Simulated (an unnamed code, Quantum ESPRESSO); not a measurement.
# GaBAs2 (invented, CuAu-ordered zincblende type): band edges in two programs, part 2 of 6

Wanted: the same band-edge quantities of GaBAs2 (invented, CuAu-ordered zincblende type) from two programs at one cell.

Quantum ESPRESSO 7.5 and the unnamed code; DFT PBE, scalar-relativistic, plane waves, SSSP efficiency pseudopotentials (the session's first sound run).

So far, gap on the ground-state mesh (eV): step 2 (ground state, Quantum ESPRESSO) 0.425.

**3. Bands over the whole zone, Quantum ESPRESSO**

A mesh of 16×16×12 points at fixed density shows where the extrema lie and feeds the interpolation.

File nscf.in:

```
&CONTROL
  verbosity = 'high'
  calculation = 'nscf'
  prefix      = 'x'
  outdir      = './tmp'
  pseudo_dir  = './pseudo'
/
&SYSTEM
  nbnd = 23
  ibrav       = 0
  nat         = 4
  ntyp        = 3
  ecutwfc     = 60.0
  ecutrho     = 480.0
  occupations = 'fixed'
/
&ELECTRONS
  diago_full_acc = .true.
  diago_thr_init = 1.0d-9
  conv_thr         = 1.0d-12
  mixing_beta      = 0.7
  electron_maxstep = 100
/
ATOMIC_SPECIES
 B      10.8100  B.upf
 Ga     69.7230  Ga.upf
 As     74.9216  As.upf
CELL_PARAMETERS angstrom
     3.693808353    0.000000000    0.000000000
     0.000000000    3.693808353    0.000000000
     0.000000000    0.000000000    5.415677181
ATOMIC_POSITIONS crystal
 B      0.000000000   0.000000000   0.000000000
 Ga     0.500000000   0.500000000   0.500000000
 As     0.000000000   0.500000000   0.212161112
 As     0.500000000   0.000000000   0.787838888
K_POINTS automatic
 16 16 12 0 0 0
```

Started as:

```console
OMP_NUM_THREADS=1 mpirun -n 4 pw.x -nk 4 -in nscf.in > nscf.out
```

What it wrote:

```text
[banner, memory and clock lines left out]
Program PWSCF v.7.5

     file Ga.upf: wavefunction(s)  4S renormalized

     Atomic positions and unit cell read from directory:
     ./tmp/x.save/

     Message from routine setup:
     using ibrav=0 with symmetry is DISCOURAGED, use correct ibrav instead

     G-vector sticks info

     bravais-lattice index     =            0
     lattice parameter (alat)  =       6.9803  a.u.
     unit-cell volume          =     498.6526 (a.u.)^3
     number of atoms/cell      =            4
     number of atomic types    =            3
     number of electrons       =        26.00
     number of Kohn-Sham states=           23
     kinetic-energy cutoff     =      60.0000  Ry
     charge density cutoff     =     480.0000  Ry
     Exchange-correlation= PBE
                           (   1   4   3   4   0   0   0)

     celldm(1)=   6.980286  celldm(2)=   0.000000  celldm(3)=   0.000000
     celldm(4)=   0.000000  celldm(5)=   0.000000  celldm(6)=   0.000000

     crystal axes: (cart. coord. in units of alat)
               a(1) = (   1.000000   0.000000   0.000000 )
               a(2) = (   0.000000   1.000000   0.000000 )
               a(3) = (   0.000000   0.000000   1.466150 )

     reciprocal axes: (cart. coord. in units 2 pi/alat)
               b(1) = (  1.000000  0.000000  0.000000 )
               b(2) = (  0.000000  1.000000  0.000000 )
               b(3) = (  0.000000  0.000000  0.682058 )

     PseudoPot. # 1 for B  read from file:
     ./pseudo/B.upf
     Pseudo is Ultrasoft + core correction, Zval =  3.0
     Using radial grid of  781 points,  4 beta functions with:
                l(1) =   0
                l(2) =   0
                l(3) =   1
                l(4) =   1
     Q(r) pseudized with  8 coefficients,  rinner =    1.100   1.100   1.100

     PseudoPot. # 2 for Ga read from file:
     ./pseudo/Ga.upf
     Pseudo is Projector augmented-wave + core cor, Zval = 13.0
     Shape of augmentation charge: PSQ
     Using radial grid of 1205 points,  6 beta functions with:
                l(1) =   0
                l(2) =   0
                l(3) =   1
                l(4) =   1
                l(5) =   2
                l(6) =   2
     Q(r) pseudized with 0 coefficients

     PseudoPot. # 3 for As read from file:
     ./pseudo/As.upf
     Pseudo is Ultrasoft + core correction, Zval =  5.0
     Using radial grid of 1209 points,  4 beta functions with:
                l(1) =   0
                l(2) =   0
                l(3) =   1
                l(4) =   1
     Q(r) pseudized with 0 coefficients

     atomic species   valence    mass     pseudopotential
     B                 3.00    10.81000     B ( 1.00)
     Ga               13.00    69.72300     Ga( 1.00)
     As                5.00    74.92160     As( 1.00)

      8 Sym. Ops. (no inversion) found

   Cartesian axes

     site n.     atom                  positions (alat units)
         1        B      tau(   1) = (   0.0000000   0.0000000   0.0000000  )
         2        Ga     tau(   2) = (   0.5000000   0.5000000   0.7330750  )
         3        As     tau(   3) = (   0.0000000   0.5000000   0.3110600  )
         4        As     tau(   4) = (   0.5000000   0.0000000   1.1550900  )

   Crystallographic axes

     site n.     atom                  positions (cryst. coord.)
         1        B      tau(   1) = (  0.0000000  0.0000000  0.0000000  )
         2        Ga     tau(   2) = (  0.5000000  0.5000000  0.5000000  )
         3        As     tau(   3) = (  0.0000000  0.5000000  0.2121611  )
         4        As     tau(   4) = (  0.5000000  0.0000000  0.7878389  )

     number of k points=   315
                       cart. coord. in units 2pi/alat
        k(    1) = (   0.0000000   0.0000000   0.0000000), wk =   0.0006510
        k(    2) = (   0.0000000   0.0000000   0.0568382), wk =   0.0013021
        k(    3) = (   0.0000000   0.0000000   0.1136764), wk =   0.0013021
        k(    4) = (   0.0000000   0.0000000   0.1705146), wk =   0.0013021
        k(    5) = (   0.0000000   0.0000000   0.2273528), wk =   0.0013021
        k(    6) = (   0.0000000   0.0000000   0.2841910), wk =   0.0013021
        [...]

                       cryst. coord.
        k(    1) = (   0.0000000   0.0000000   0.0000000), wk =   0.0006510
        k(    2) = (   0.0000000   0.0000000   0.0833333), wk =   0.0013021
        k(    3) = (   0.0000000   0.0000000   0.1666667), wk =   0.0013021
        k(    4) = (   0.0000000   0.0000000   0.2500000), wk =   0.0013021
        k(    5) = (   0.0000000   0.0000000   0.3333333), wk =   0.0013021
        k(    6) = (   0.0000000   0.0000000   0.4166667), wk =   0.0013021
        [...]

     Dense  grid:    88587 G-vectors     FFT dimensions: (  50,  50,  72)

     Smooth grid:    31303 G-vectors     FFT dimensions: (  36,  36,  54)

     The potential is recalculated from file :
     ./tmp/x.save/charge-density

     Starting wfcs are   21 randomized atomic wfcs +    2 random wfcs
     Checking if some PAW data can be deallocated...
       PAW data deallocated on    3 nodes for type:  2

     Band Structure Calculation
     Davidson diagonalization with overlap

     Computing kpt #:     1  of    79 on this pool

     Computing kpt #:     2  of    79 on this pool

     Computing kpt #:     3  of    79 on this pool

     Computing kpt #:     4  of    79 on this pool

     Computing kpt #:     5  of    79 on this pool

     Computing kpt #:     6  of    79 on this pool

     Computing kpt #:     7  of    79 on this pool

     Computing kpt #:     8  of    79 on this pool

     Computing kpt #:     9  of    79 on this pool

     Computing kpt #:    10  of    79 on this pool

     Computing kpt #:    11  of    79 on this pool

     Computing kpt #:    12  of    79 on this pool

     Computing kpt #:    13  of    79 on this pool

     Computing kpt #:    14  of    79 on this pool

     Computing kpt #:    15  of    79 on this pool

     Computing kpt #:    16  of    79 on this pool

[...]
c_bands:  1 eigenvalues not converged

[...]
c_bands:  1 eigenvalues not converged

[...]
Computing kpt #:    72  of    79 on this pool

     Computing kpt #:    73  of    79 on this pool

     Computing kpt #:    74  of    79 on this pool

     Computing kpt #:    75  of    79 on this pool

     Computing kpt #:    76  of    79 on this pool

     Computing kpt #:    77  of    79 on this pool

     Computing kpt #:    78  of    79 on this pool

     Computing kpt #:    79  of    79 on this pool

     ethr =  1.00E-09,  avg # of iterations = 96.6

     End of band structure calculation

          k = 0.0000 0.0000 0.0000 (  3921 PWs)   bands (ev):

    -7.5550  -7.4369  -7.4369  -7.4047  -7.3925  -6.4331  -3.3385  -0.3061
     3.8534   3.8534   7.0690   7.6575   7.6575   8.2965   8.3526   9.5776
    10.6724  10.6724  11.0207  15.4567  17.2186  17.2186  17.5952

          k = 0.0000 0.0000 0.0568 (  3921 PWs)   bands (ev):

    -7.5570  -7.4370  -7.4370  -7.4034  -7.3925  -6.4051  -3.4556  -0.1476
     3.8746   3.8746   6.7405   7.5463   7.5463   8.3418   8.4748   9.7624
    10.8263  10.8263  10.9947  15.5594  17.0963  17.0963  17.1416

          k = 0.0000 0.0000 0.1137 (  3945 PWs)   bands (ev):

    -7.5621  -7.4372  -7.4372  -7.4003  -7.3925  -6.3224  -3.7471   0.2683
     3.9355   3.9355   6.0791   7.2732   7.2732   8.3309   8.7369  10.1955
    10.9730  11.2270  11.2270  15.7401  16.4297  16.7536  16.7536

          k = 0.0000 0.0000 0.1705 (  3933 PWs)   bands (ev):

    -7.5683  -7.4375  -7.4375  -7.3967  -7.3925  -6.1893  -4.1122   0.8420
     4.0274   4.0274   5.3259   6.9445   6.9445   8.3434   8.9342  10.5560
    11.1599  11.7683  11.7683  15.2582  16.2541  16.2541  16.5458

     [... levels at further points cut ...]
          k =-0.5000-0.5000-0.3410 (  3872 PWs)   bands (ev):

    -7.5325  -7.5325  -7.4338  -7.4073  -7.3668  -3.2119  -3.2119  -0.6142
     0.9151   2.9094   3.0977   3.2682   3.2682  11.9934  11.9934  12.2109
    12.2114  12.6816  12.8624  12.8624  13.2290  17.9664  17.9664

     highest occupied, lowest unoccupied level (ev):     7.6575    8.0822

     XML data file, pseudopotentials, collected wavefunctions
```

Numbers from this step:

```
gap on the band mesh : 0.4246 eV
```

(Part 2 of 6 ends here.)

[Launcher and loader lines and one remark on files are left out of these logs.]

[Logs are printed without paths, hosts, clocks, repeated set-up lines and the standing remarks that a program may print on its own settings, such as how far it seeks lower states.]

[Hosts, paths, dates, database ids (printed as entryN), source tags and the programs' standing remarks are cut or masked in the printed files.]
